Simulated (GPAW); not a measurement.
# A K chain with an H atom on top of one atom: converging a transmission, part 2 of 4

Aim: the cheapest settings that leave the conductance of a K chain with an H atom on top of one atom unchanged.

GPAW 26.7.0; GPAW LCAO, PAW setups; Landauer transmission from Green's functions with principal layers (ASE), zero bias.

So far, conductance (G₀): step 2 (base settings) 0.00228; step 3 (width of the vacuum box) 0.190; step 4 (varying the width of the vacuum box, box 6 Å) 0.113; step 5 (varying the width of the vacuum box, box 7.5 Å) 0.0163. Also open channels of the lead at the Fermi level (one spin): step 2 1.

**6. Varying the width of the vacuum box, box 11 × 11 Å**

The cell differs from the one that the last finished run ended in (a 7.500 → 11.000 Å, b 7.500 → 11.000 Å).

The input, run.py:

```python
import json
import numpy as np
from ase import Atoms
from ase.transport.calculators import TransportCalculator
from gpaw import GPAW, FermiDirac
from gpaw.lcao.tools import get_lcao_hamiltonian
from scipy.linalg import eigh

# The junction with lead layers at both ends, along the third cell vector
device = Atoms(
    ['K', 'K', 'K', 'K', 'K', 'K', 'H', 'K', 'K', 'K', 'K', 'K'],
    positions=[
        [5.50000, 5.50000, 2.05000],
        [5.50000, 5.50000, 6.15000],
        [5.50000, 5.50000, 10.25000],
        [5.50000, 5.50000, 14.35000],
        [5.50000, 5.50000, 18.45000],
        [5.50000, 5.50000, 22.55000],
        [7.58580, 5.50000, 22.55000],
        [5.50000, 5.50000, 26.65000],
        [5.50000, 5.50000, 30.75000],
        [5.50000, 5.50000, 34.85000],
        [5.50000, 5.50000, 38.95000],
        [5.50000, 5.50000, 43.05000]],
    cell=[[11.0, 0.0, 0.0], [0.0, 11.0, 0.0], [0.0, 0.0, 45.1]],
    pbc=True)

# One principal layer of the lead: the first 3 atoms of the device
lead = Atoms(
    ['K', 'K', 'K'],
    positions=[
        [5.50000, 5.50000, 2.05000],
        [5.50000, 5.50000, 6.15000],
        [5.50000, 5.50000, 10.25000]],
    cell=[[11.0, 0.0, 0.0], [0.0, 11.0, 0.0], [0.0, 0.0, 12.3]],
    pbc=True)

settings = dict(mode='lcao', basis='dzp', xc='LDA', h=0.2,
                occupations=FermiDirac(0.1), maxiter=250,
                mixer=dict(beta=0.1, nmaxold=8, weight=100.0),
                convergence=dict(density=0.0001))
energies = np.arange(-2, 2 + 1e-9, 0.05)
eta = 0.0001
n1, n2 = 1, 1
# k and -k transmit alike, so half of the mesh across the current serves
mesh = [(i, j) for i in range(n1) for j in range(n2) if (i, j) <= (-i % n1, -j % n2)]
weights = np.array([1 if (i, j) == (-i % n1, -j % n2) else 2 for i, j in mesh]) / (n1 * n2)

# [... helper functions left out ...]
fermi_lead = ground_state(lead, (1, 1, 9), 'lead.txt')
fermi_device = ground_state(device, (1, 1, 2), 'device.txt')
# [... loop over the mesh left out, but for ...]
        # Shift the lead onto the potential of the device's first layer
        shift = ((H[:, 0, 0] - H0[:, 0, 0]) / S0[0, 0]).real.mean()
# [...]
kT = 8.617333e-5 * 200
bias = [0.1, 0.2, 0.5, 1.0, 1.5, 2.0]
# [... integrals and printing left out ...]
```

The run is started by

```console
$ OMP_NUM_THREADS=1 OPENBLAS_NUM_THREADS=2 python run.py
```

What it wrote:

```text
basis functions: device 214, principal layer 57
Fermi level: lead -2.0080 eV, device -2.0464 eV; lead shifted by 0.0007 eV
largest coupling past the next layer 3.39e-07 eV, largest misfit of the first layer 0.013 eV
  E-E_F (eV)   T (one spin)  channels
    -2.000    1.5529e-11    0.0000
    -1.950    1.5323e-11    0.0000
    -1.900    1.5117e-11    0.0000
[...]
1.950    8.9884e-01    2.0000
     2.000    1.2808e+00    2.0000
conductance at 200 K: 0.021826 G0 a cell; thermopower -74.11 uV/K
current from the zero-bias T(E) at 0.1 V: 0.17722 uA
current from the zero-bias T(E) at 0.2 V: 0.4032 uA
current from the zero-bias T(E) at 0.5 V: 1.7927 uA
current from the zero-bias T(E) at 1.0 V: 8.2303 uA
current from the zero-bias T(E) at 1.5 V: 20.754 uA
current from the zero-bias T(E) at 2.0 V: 37.852 uA
```

It took 3.4 min on 2 threads of Intel Xeon Platinum 8259CL at 2.50GHz (Skylake/Cascade Lake), shared host; peak memory 2.1 GiB.

One spin. Table of transmission, zone mean by energy, zero at the Fermi level:

```csv
energy (eV),"transmission, zone mean"
-2.00,1.6e-11
-1.90,1.5e-11
-1.80,1.5e-11
-1.70,1.4e-11
-1.55,1.4e-11
-1.45,1.3e-11
-1.35,1.3e-11
-1.25,1.2e-11
-1.15,1.2e-11
-1.05,1.2e-11
-0.90,1.1e-11
-0.80,1.1e-11
-0.70,1.2e-11
-0.60,0.0106
-0.50,0.0272
-0.40,0.0275
-0.25,0.0104
-0.15,4.2e-4
-0.05,0.00769
0.00,0.0212
0.05,0.0410
0.15,0.0964
0.25,0.172
0.40,0.334
0.50,0.471
0.60,0.612
0.70,0.737
0.80,0.836
0.90,0.906
1.05,0.969
1.15,0.990
1.25,0.998
1.35,0.997
1.45,1.33
1.55,1.69
1.70,0.892
1.80,0.929
1.90,0.923
2.00,1.28
```

The conductance, 0.0218 G₀, lies a factor of 9.6 above that of the base run.

**7. Varying the width of the vacuum box, box 13 × 13 Å**

The cell differs from the one that the last finished run ended in (a 11.000 → 13.000 Å, b 11.000 → 13.000 Å).

Edit run.py of step 6 so:

```diff
@@ -12,15 +12,15 @@
     positions=[
-        [5.50000, 5.50000, 2.05000],
-        [5.50000, 5.50000, 6.15000],
-        [5.50000, 5.50000, 10.25000],
-        [5.50000, 5.50000, 14.35000],
-        [5.50000, 5.50000, 18.45000],
-        [5.50000, 5.50000, 22.55000],
-        [7.58580, 5.50000, 22.55000],
-        [5.50000, 5.50000, 26.65000],
-        [5.50000, 5.50000, 30.75000],
-        [5.50000, 5.50000, 34.85000],
-        [5.50000, 5.50000, 38.95000],
-        [5.50000, 5.50000, 43.05000]],
-    cell=[[11.0, 0.0, 0.0], [0.0, 11.0, 0.0], [0.0, 0.0, 45.1]],
+        [6.50000, 6.50000, 2.05000],
+        [6.50000, 6.50000, 6.15000],
+        [6.50000, 6.50000, 10.25000],
+        [6.50000, 6.50000, 14.35000],
+        [6.50000, 6.50000, 18.45000],
+        [6.50000, 6.50000, 22.55000],
+        [8.58580, 6.50000, 22.55000],
+        [6.50000, 6.50000, 26.65000],
+        [6.50000, 6.50000, 30.75000],
+        [6.50000, 6.50000, 34.85000],
+        [6.50000, 6.50000, 38.95000],
+        [6.50000, 6.50000, 43.05000]],
+    cell=[[13.0, 0.0, 0.0], [0.0, 13.0, 0.0], [0.0, 0.0, 45.1]],
     pbc=True)
@@ -31,6 +31,6 @@
     positions=[
-        [5.50000, 5.50000, 2.05000],
-        [5.50000, 5.50000, 6.15000],
-        [5.50000, 5.50000, 10.25000]],
-    cell=[[11.0, 0.0, 0.0], [0.0, 11.0, 0.0], [0.0, 0.0, 12.3]],
+        [6.50000, 6.50000, 2.05000],
+        [6.50000, 6.50000, 6.15000],
+        [6.50000, 6.50000, 10.25000]],
+    cell=[[13.0, 0.0, 0.0], [0.0, 13.0, 0.0], [0.0, 0.0, 12.3]],
     pbc=True)
```

What it wrote:

```text
basis functions: device 214, principal layer 57
Fermi level: lead -2.1573 eV, device -2.2035 eV; lead shifted by 0.0009 eV
largest coupling past the next layer 3.39e-07 eV, largest misfit of the first layer 0.013 eV
  E-E_F (eV)   T (one spin)  channels
    -2.000    9.6912e-12    0.0000
    -1.950    9.5878e-12    0.0000
    -1.900    9.4835e-12    0.0000
[...]
1.950    9.1631e-01    2.0000
     2.000    1.4606e+00    2.0000
conductance at 200 K: 0.0311 G0 a cell; thermopower -65.38 uV/K
current from the zero-bias T(E) at 0.1 V: 0.24972 uA
current from the zero-bias T(E) at 0.2 V: 0.55149 uA
current from the zero-bias T(E) at 0.5 V: 2.2355 uA
current from the zero-bias T(E) at 1.0 V: 9.5236 uA
current from the zero-bias T(E) at 1.5 V: 23.07 uA
current from the zero-bias T(E) at 2.0 V: 40.755 uA
```

Elapsed: 3.5 min, on 2 threads; peak memory 2.5 GiB.

The conductance, 0.0311 G₀, lies a factor of 14 above that of the base run.

**8. Convergence in the width of the vacuum box**

The runs and the base run on one axis.

This step: convergence of the conductance (GPAW 26.7.0).

Conductance against width of the vacuum box:

```
width of the vacuum box (Å)  conductance (G₀)
                       5.00             0.190
                       6.00             0.113
                       7.50            0.0163
                       9.00           0.00228
                      11.00            0.0218
                      13.00            0.0311
```

**9. Smearing: width = 0.01**

Smearing helps the SCF of a metal converge, but it blurs occupations at band edges near the Fermi level.

This step: GPAW LCAO, PAW setups; Landauer transmission from Green's functions with principal layers (ASE), zero bias (GPAW 26.7.0).

Edit run.py of step 7 so:

```diff
@@ -12,15 +12,15 @@
     positions=[
-        [6.50000, 6.50000, 2.05000],
-        [6.50000, 6.50000, 6.15000],
-        [6.50000, 6.50000, 10.25000],
-        [6.50000, 6.50000, 14.35000],
-        [6.50000, 6.50000, 18.45000],
-        [6.50000, 6.50000, 22.55000],
-        [8.58580, 6.50000, 22.55000],
-        [6.50000, 6.50000, 26.65000],
-        [6.50000, 6.50000, 30.75000],
-        [6.50000, 6.50000, 34.85000],
-        [6.50000, 6.50000, 38.95000],
-        [6.50000, 6.50000, 43.05000]],
-    cell=[[13.0, 0.0, 0.0], [0.0, 13.0, 0.0], [0.0, 0.0, 45.1]],
+        [4.50000, 4.50000, 2.05000],
+        [4.50000, 4.50000, 6.15000],
+        [4.50000, 4.50000, 10.25000],
+        [4.50000, 4.50000, 14.35000],
+        [4.50000, 4.50000, 18.45000],
+        [4.50000, 4.50000, 22.55000],
+        [6.58580, 4.50000, 22.55000],
+        [4.50000, 4.50000, 26.65000],
+        [4.50000, 4.50000, 30.75000],
+        [4.50000, 4.50000, 34.85000],
+        [4.50000, 4.50000, 38.95000],
+        [4.50000, 4.50000, 43.05000]],
+    cell=[[9.0, 0.0, 0.0], [0.0, 9.0, 0.0], [0.0, 0.0, 45.1]],
     pbc=True)
@@ -31,6 +31,6 @@
     positions=[
-        [6.50000, 6.50000, 2.05000],
-        [6.50000, 6.50000, 6.15000],
-        [6.50000, 6.50000, 10.25000]],
-    cell=[[13.0, 0.0, 0.0], [0.0, 13.0, 0.0], [0.0, 0.0, 12.3]],
+        [4.50000, 4.50000, 2.05000],
+        [4.50000, 4.50000, 6.15000],
+        [4.50000, 4.50000, 10.25000]],
+    cell=[[9.0, 0.0, 0.0], [0.0, 9.0, 0.0], [0.0, 0.0, 12.3]],
     pbc=True)
@@ -38,3 +38,3 @@
 settings = dict(mode='lcao', basis='dzp', xc='LDA', h=0.2,
-                occupations=FermiDirac(0.1), maxiter=250,
+                occupations=FermiDirac(0.01), maxiter=250,
                 mixer=dict(beta=0.1, nmaxold=8, weight=100.0),
```

What it wrote:

```text
basis functions: device 214, principal layer 57
Fermi level: lead -1.8505 eV, device -1.8996 eV; lead shifted by 0.0341 eV
largest coupling past the next layer 3.39e-07 eV, largest misfit of the first layer 0.037 eV
  E-E_F (eV)   T (one spin)  [channel counts left out]
    -2.000    2.0363e-11
    -1.950    2.0200e-11
    -1.900    2.0033e-11
    -1.850    1.9864e-11
    -1.800    1.9691e-11
    -1.750    1.9514e-11
    -1.700    1.9330e-11
    -1.650    1.9138e-11
    -1.600    1.8932e-11
    -1.550    1.8693e-11
    -1.500    1.8357e-11
    -1.450    1.7126e-11
    -1.400    1.9245e-11
    -1.350    1.8557e-11
    -1.300    1.8263e-11
    -1.250    1.8040e-11
[...]
1.650    7.9405e-07
     1.700    3.5377e-01
     1.750    7.0973e-01
     1.800    8.4552e-01
     1.850    8.9597e-01
     1.900    9.2124e-01
     1.950    9.2828e-01
     2.000    1.9523e+00
conductance at 200 K: 0.0048848 G0 a cell; thermopower -136.4 uV/K
current from the zero-bias T(E) at 0.1 V: 0.045032 uA
current from the zero-bias T(E) at 0.2 V: 0.12855 uA
current from the zero-bias T(E) at 0.5 V: 0.80474 uA
current from the zero-bias T(E) at 1.0 V: 4.5187 uA
current from the zero-bias T(E) at 1.5 V: 13.463 uA
current from the zero-bias T(E) at 2.0 V: 27.557 uA
```

Run time: 3.7 min. Hardware: 2 threads; peak memory 1.5 GiB.

Numbers from this step:

* conductance: 0.004885 G₀
* largest misfit of the first principal layer: 0.03724 eV
* shift that aligns the lead: 0.03407 eV
* transmission at the Fermi level (one spin): 0.004395

One spin. The transmission, zone mean by energy, zero at the Fermi level:

```csv
energy (eV),"transmission, zone mean"
-2.00,2.0e-11
-1.90,2.0e-11
-1.80,2.0e-11
-1.70,1.9e-11
-1.55,1.9e-11
-1.45,1.7e-11
-1.35,1.9e-11
-1.25,1.8e-11
-1.15,1.8e-11
-1.05,1.7e-11
-0.90,1.7e-11
-0.80,1.7e-11
-0.70,1.8e-11
-0.60,0.00965
-0.50,0.0384
-0.40,0.0405
-0.25,0.0167
-0.15,0.00635
-0.05,9.9e-5
0.00,0.00439
0.05,0.0142
0.15,0.0409
0.25,0.0744
0.40,0.168
0.50,0.281
0.60,0.423
0.70,0.556
0.80,0.663
0.90,0.752
1.05,0.874
1.15,0.936
1.25,0.975
1.35,0.992
1.45,0.998
1.55,0.992
1.70,0.354
1.80,0.846
1.90,0.921
2.00,1.95
```

Not self-consistent under bias; the bias window is split evenly. Table of current through one cell, from the zero-bias transmission by bias:

```csv
bias (V),"current through one cell, from the zero-bias transmission (μA)"
0.100,0.0450
0.200,0.129
0.500,0.805
1.000,4.52
1.500,13.5
2.000,27.6
```

The conductance, 0.00488 G₀, lies 114 % above that of the base run. One computed point stands apart from its neighbours (T = 9.9e-5 at -0.05 eV, between 0.00166 and 0.00439), which enters the thermal average.

**10. Varying the smearing: width = 0.03**

Edit run.py of step 9 so:

```diff
@@ -38,3 +38,3 @@
 settings = dict(mode='lcao', basis='dzp', xc='LDA', h=0.2,
-                occupations=FermiDirac(0.01), maxiter=250,
+                occupations=FermiDirac(0.03), maxiter=250,
                 mixer=dict(beta=0.1, nmaxold=8, weight=100.0),
```

What it wrote:

```text
basis functions: device 214, principal layer 57
Fermi level: lead -1.8713 eV, device -1.8982 eV; lead shifted by 0.0129 eV
largest coupling past the next layer 3.39e-07 eV, largest misfit of the first layer 0.034 eV
  E-E_F (eV)   T (one spin)  [channel counts left out]
    -2.000    2.1842e-11
    -1.950    2.1670e-11
    -1.900    2.1495e-11
    -1.850    2.1316e-11
    -1.800    2.1133e-11
    -1.750    2.0946e-11
    -1.700    2.0752e-11
    -1.650    2.0549e-11
    -1.600    2.0331e-11
    -1.550    2.0079e-11
    -1.500    1.9724e-11
    -1.450    1.8496e-11
    -1.400    2.0741e-11
    -1.350    1.9959e-11
    -1.300    1.9642e-11
    -1.250    1.9405e-11
[...]
1.650    7.7435e-07
     1.700    3.8210e-01
     1.750    7.1144e-01
     1.800    8.4269e-01
     1.850    8.9499e-01
     1.900    9.2074e-01
     1.950    9.2628e-01
     2.000    1.9520e+00
conductance at 200 K: 0.004489 G0 a cell; thermopower -139 uV/K
current from the zero-bias T(E) at 0.1 V: 0.041719 uA
current from the zero-bias T(E) at 0.2 V: 0.121 uA
current from the zero-bias T(E) at 0.5 V: 0.79283 uA
current from the zero-bias T(E) at 1.0 V: 4.5376 uA
current from the zero-bias T(E) at 1.5 V: 13.457 uA
current from the zero-bias T(E) at 2.0 V: 27.585 uA
```

Wall time 3.4 min (2 threads); peak memory 1.5 GiB.

Numbers from this step:

| Item | Value |
| --- | --- |
| conductance | 0.004489 G₀ |
| largest misfit of the first principal layer | 0.03396 eV |
| shift that aligns the lead | 0.01292 eV |
| transmission at the Fermi level (one spin) | 0.004009 |

One spin. Table of transmission, zone mean by energy, zero at the Fermi level:

```
energy (eV)  transmission, zone mean
      -2.00                  2.2e-11
      -1.85                  2.1e-11
      -1.70                  2.1e-11
      -1.60                  2.0e-11
      -1.45                  1.8e-11
      -1.30                  2.0e-11
      -1.15                  1.9e-11
      -1.05                  1.9e-11
      -0.90                  1.8e-11
      -0.75                  1.9e-11
      -0.60                   0.0107
      -0.50                   0.0397
      -0.35                   0.0310
      -0.20                   0.0121
      -0.05                   7.4e-5
       0.00                  0.00401
       0.05                   0.0133
       0.20                   0.0556
       0.35                    0.130
       0.50                    0.281
       0.60                    0.420
       0.75                    0.611
       0.90                    0.755
       1.05                    0.876
       1.15                    0.937
       1.30                    0.985
       1.45                    0.998
       1.60                    0.949
       1.70                    0.382
       1.85                    0.895
       2.00                     1.95
```

Not self-consistent under bias; the bias window is split evenly. Table of current through one cell, from the zero-bias transmission by bias:

| bias (V) | current through one cell, from the zero-bias transmission (μA) |
| --- | --- |
| 0.100 | 0.0417 |
| 0.200 | 0.121 |
| 0.500 | 0.793 |
| 1.000 | 4.54 |
| 1.500 | 13.5 |
| 2.000 | 27.6 |

The conductance, 0.00449 G₀, lies 97 % above that of the base run. One computed point stands apart from its neighbours (T = 7.4e-5 at -0.05 eV, between 0.00171 and 0.00401), which enters the thermal average.

**11. Varying the smearing: width = 0.2**

Edit run.py of step 10 so:

```diff
@@ -38,3 +38,3 @@
 settings = dict(mode='lcao', basis='dzp', xc='LDA', h=0.2,
-                occupations=FermiDirac(0.03), maxiter=250,
+                occupations=FermiDirac(0.2), maxiter=250,
                 mixer=dict(beta=0.1, nmaxold=8, weight=100.0),
```

What it wrote:

```text
basis functions: device 214, principal layer 57
Fermi level: lead -1.8362 eV, device -1.8603 eV; lead shifted by 0.0009 eV
largest coupling past the next layer 3.39e-07 eV, largest misfit of the first layer 0.004 eV
  E-E_F (eV)   T (one spin)  [channel counts left out]
    -2.000    3.2566e-11
    -1.950    3.2341e-11
    -1.900    3.2112e-11
[...]
1.950    1.7385e+00
     2.000    1.8022e+00
conductance at 200 K: 0.00075249 G0 a cell; thermopower -124.1 uV/K
current from the zero-bias T(E) at 0.1 V: 0.0094475 uA
current from the zero-bias T(E) at 0.2 V: 0.041264 uA
current from the zero-bias T(E) at 0.5 V: 0.50784 uA
current from the zero-bias T(E) at 1.0 V: 3.9022 uA
current from the zero-bias T(E) at 1.5 V: 12.142 uA
current from the zero-bias T(E) at 2.0 V: 26.091 uA
```

The job ended after 3.4 min (2 threads; peak memory 1.5 GiB).

One spin. Table of transmission, zone mean by energy, zero at the Fermi level:

```csv
energy (eV),"transmission, zone mean"
-2.000,3.3e-11
-1.800,3.2e-11
-1.600,3.1e-11
-1.400,2.5e-11
-1.200,2.9e-11
-1.000,2.9e-11
-0.800,3.1e-11
-0.600,0.0368
-0.400,0.0453
-0.200,0.0150
0.000,1.9e-4
0.200,0.0334
0.400,0.147
0.600,0.366
0.800,0.637
1.000,0.849
1.200,0.961
1.400,0.998
1.600,8.9e-7
1.800,0.667
2.000,1.80
```

The conductance, 7.5e-4 G₀, lies 67 % below that of the base run. One computed point stands apart from its neighbours (T = 1.9e-4 at 0 eV, between 5.6e-4 and 0.00285), which enters the thermal average.

**12. Varying the smearing: width = 0.4**

Edit run.py of step 11 so:

```diff
@@ -38,3 +38,3 @@
 settings = dict(mode='lcao', basis='dzp', xc='LDA', h=0.2,
-                occupations=FermiDirac(0.2), maxiter=250,
+                occupations=FermiDirac(0.4), maxiter=250,
                 mixer=dict(beta=0.1, nmaxold=8, weight=100.0),
```

What it wrote:

```text
basis functions: device 214, principal layer 57
Fermi level: lead -1.7762 eV, device -1.8244 eV; lead shifted by -0.0003 eV
largest coupling past the next layer 3.39e-07 eV, largest misfit of the first layer 0.002 eV
  E-E_F (eV)   T (one spin)  [channel counts left out]
    -2.000    3.1726e-11
    -1.950    3.1502e-11
    -1.900    3.1273e-11
[...]
1.950    1.5186e+00
     2.000    1.6175e+00
conductance at 200 K: 0.00028351 G0 a cell; thermopower 14.07 uV/K
current from the zero-bias T(E) at 0.1 V: 0.0043632 uA
current from the zero-bias T(E) at 0.2 V: 0.022497 uA
current from the zero-bias T(E) at 0.5 V: 0.31343 uA
current from the zero-bias T(E) at 1.0 V: 2.7341 uA
current from the zero-bias T(E) at 1.5 V: 9.7299 uA
current from the zero-bias T(E) at 2.0 V: 22.708 uA
```

Elapsed: 4.1 min, on 2 threads; peak memory 1.5 GiB.

One spin. Transmission, zone mean against energy, zero at the Fermi level:

```
energy (eV)  transmission, zone mean
      -2.00                  3.2e-11
      -1.90                  3.1e-11
      -1.80                  3.1e-11
      -1.70                  3.0e-11
      -1.55                  2.9e-11
      -1.45                  2.9e-11
      -1.35                  3.1e-11
      -1.25                  2.9e-11
      -1.15                  2.9e-11
      -1.05                  2.8e-11
      -0.90                  3.0e-11
      -0.80                  3.4e-11
      -0.70                   0.0156
      -0.60                   0.0401
      -0.50                   0.0404
      -0.40                   0.0318
      -0.25                   0.0161
      -0.15                  0.00701
      -0.05                  0.00106
       0.00                   1.3e-5
       0.05                   7.7e-4
       0.15                  0.00960
       0.25                   0.0322
       0.40                    0.104
       0.50                    0.186
       0.60                    0.296
       0.70                    0.429
       0.80                    0.572
       0.90                    0.709
       1.05                    0.872
       1.15                    0.945
       1.25                    0.988
       1.30                    0.997
       1.35                    0.995
       1.45                    0.879
       1.55                  0.00551
       1.70                    0.219
       1.80                    0.400
       1.90                     1.34
       2.00                     1.62
```

The conductance, 2.8e-4 G₀, lies a factor of 8.1 below that of the base run. One computed point stands apart from its neighbours (T = 1.3e-5 at 0 eV, between 0.00106 and 7.7e-4), which enters the thermal average.

**13. Convergence in the smearing**

The runs and the base run on one axis.

This step: convergence of the conductance (GPAW 26.7.0).

Conductance against smearing:

```
smearing (eV)  conductance (G₀)
        0.010           0.00488
        0.030           0.00449
        0.100           0.00228
        0.200            7.5e-4
        0.400            2.8e-4
```

[end of part 2 of 4]

[Logs are printed without paths, hosts, clocks, repeated set-up lines and the standing remarks that a program may print on its own settings, such as how far it seeks lower states.]

[Hosts, paths, dates, database ids (printed as entryN), source tags and the programs' standing remarks are cut or masked in the printed files.]
